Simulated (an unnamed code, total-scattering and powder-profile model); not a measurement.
## The PDF of AlSi

Space group P6/mmm (no. 191), a = 5.3807 Å, c = 4.2943 Å.

```
site  atom    x    y    z
  1a    Si    0    0    0
  2d    Si  2/3  1/3  1/2
  3f    Al    0  1/2    0
```

The structure is made up (other elements in a known structure type) and was relaxed with DFT (PBE) in that symmetry; it need not be stable.

Simulated PDF in the usual small-box form: Gaussian pair peaks weighted by bi bj/⟨b⟩² (atomic numbers for X-rays), the baseline −4πρ₀r, resolution damping and a Fourier cut at Qmax. Settings: X-ray weights (bi = Z), Uiso Si 0.0044, Al 0.0048 Å², Qmax 24 Å⁻¹, Qdamp 0.02 Å⁻¹, Qbroad 0.02 Å⁻¹, δ₂ 2 Å², r up to 15.0 Å.

Predict G(r) up to 15 Å.

| maximum (Å) | G (Å⁻²) | heaviest pairs near it |
| --- | --- | --- |
| 2.67 | 11.5 | Si–Al 2.650 to 2.690 Å, 6 per Si on average; Al–Al 2.690 Å, 4 per Al on average |
| 3.08 | -0.8 | Si–Si 3.107 Å, 2 per Si on average |
| 3.77 | 2.5 | Si–Si 3.776 Å, 8 per Si on average |
| 4.30 | -0.8 | Si–Si 4.294 Å, 2 per Si on average; Al–Al 4.294 Å, 2 per Al on average |

Weights bi bj/⟨b⟩² an atom pair: Si–Si 1.08, Si–Al 1.00, Al–Al 0.93.

Maxima of clear prominence from the shortest distance on, r in Å (G in Å⁻²): 2.67 (11.5), 3.08 (-0.8), 3.77 (2.5), 4.30 (-0.8), 4.64 (7.4), 5.06 (2.8), 5.36 (2.2), 6.00 (1.5), 6.32 (1.0), 7.11 (6.5), 7.63 (-0.5), 8.46 (3.9), 8.98 (3.1), 9.28 (2.4), 9.72 (2.3), 10.21 (1.9), 11.14 (3.5), 11.49 (2.2), 12.05 (-1.8), 12.63 (4.0), 12.97 (4.0), 13.75 (3.2), 14.93 (7.0).

r in Å, G in Å⁻²: 0.90 -0.7, 1.00 -0.7, 1.10 -0.7, 1.20 -0.9, 1.30 -0.9, 1.40 -1.0, 1.50 -1.1, 1.60 -1.1, 1.70 -1.3, 1.80 -1.2, 1.90 -1.4, 2.00 -1.4, 2.10 -1.3, 2.20 -1.7, 2.30 -1.4, 2.40 -1.7, 2.50 0.1, 2.60 8.2, 2.70 10.8, 2.80 2.6, 2.90 -2.0, 3.00 -1.0, 3.10 -0.8, 3.20 -1.2, 3.30 -2.2, 3.40 -2.5, 3.50 -2.3, 3.60 -2.0, 3.70 1.1, 3.80 2.3, 3.90 -0.8, 4.00 -2.6, 4.10 -2.6, 4.20 -1.8, 4.30 -0.8, 4.40 -1.8, 4.50 0.4, 4.60 6.4, 4.70 5.9, 4.80 -0.5, 4.90 -2.0, 5.00 1.7, 5.10 2.5, 5.20 0.6, 5.30 1.5, 5.40 1.9, 5.50 -1.5, 5.60 -3.8, 5.70 -3.8, 5.80 -3.5, 5.90 -0.8, 6.00 1.5, 6.10 -0.6, 6.20 -1.2, 6.30 0.9, 6.40 0.2, 6.50 -0.1, 6.60 0.5, 6.70 -0.5, 6.80 0.9, 6.90 3.1, 7.00 4.3, 7.10 6.5, 7.20 3.5, 7.30 -3.2, 7.40 -4.5, 7.50 -2.5, 7.60 -0.6, 7.70 -1.1, 7.80 -4.4, 7.90 -4.4, 8.00 -2.1, 8.10 -1.0, 8.20 1.1, 8.30 3.1, 8.40 3.7, 8.50 3.7, 8.60 0.5, 8.70 -3.8, 8.80 -3.0, 8.90 1.4, 9.00 3.0, 9.10 1.5, 9.20 1.6, 9.30 2.3, 9.40 -0.7, 9.50 -4.0, 9.60 -1.7, 9.70 2.2, 9.80 0.1, 9.90 -4.4, 10.00 -3.5, 10.10 0.3, 10.20 1.9, 10.30 1.5, 10.40 1.3, 10.50 1.8, 10.60 1.6, 10.70 1.4, 10.80 0.0, 10.90 -3.0, 11.00 -1.7, 11.10 3.0, 11.20 2.1, 11.30 -1.1, 11.40 0.6, 11.50 2.2, 11.60 0.3, 11.70 -1.0, 11.80 -1.8

The run (unnamed code, cell relaxation, PBE, AlSi, 6 atoms, k-mesh 6×6×7, cutoff 420 eV) took 6 s on 4 threads of Arm Neoverse V1, shared host.

[Logs are printed without paths, hosts, clocks, repeated set-up lines and the standing remarks that a program may print on its own settings, such as how far it seeks lower states.]

[A formula made up here can match a known compound.]
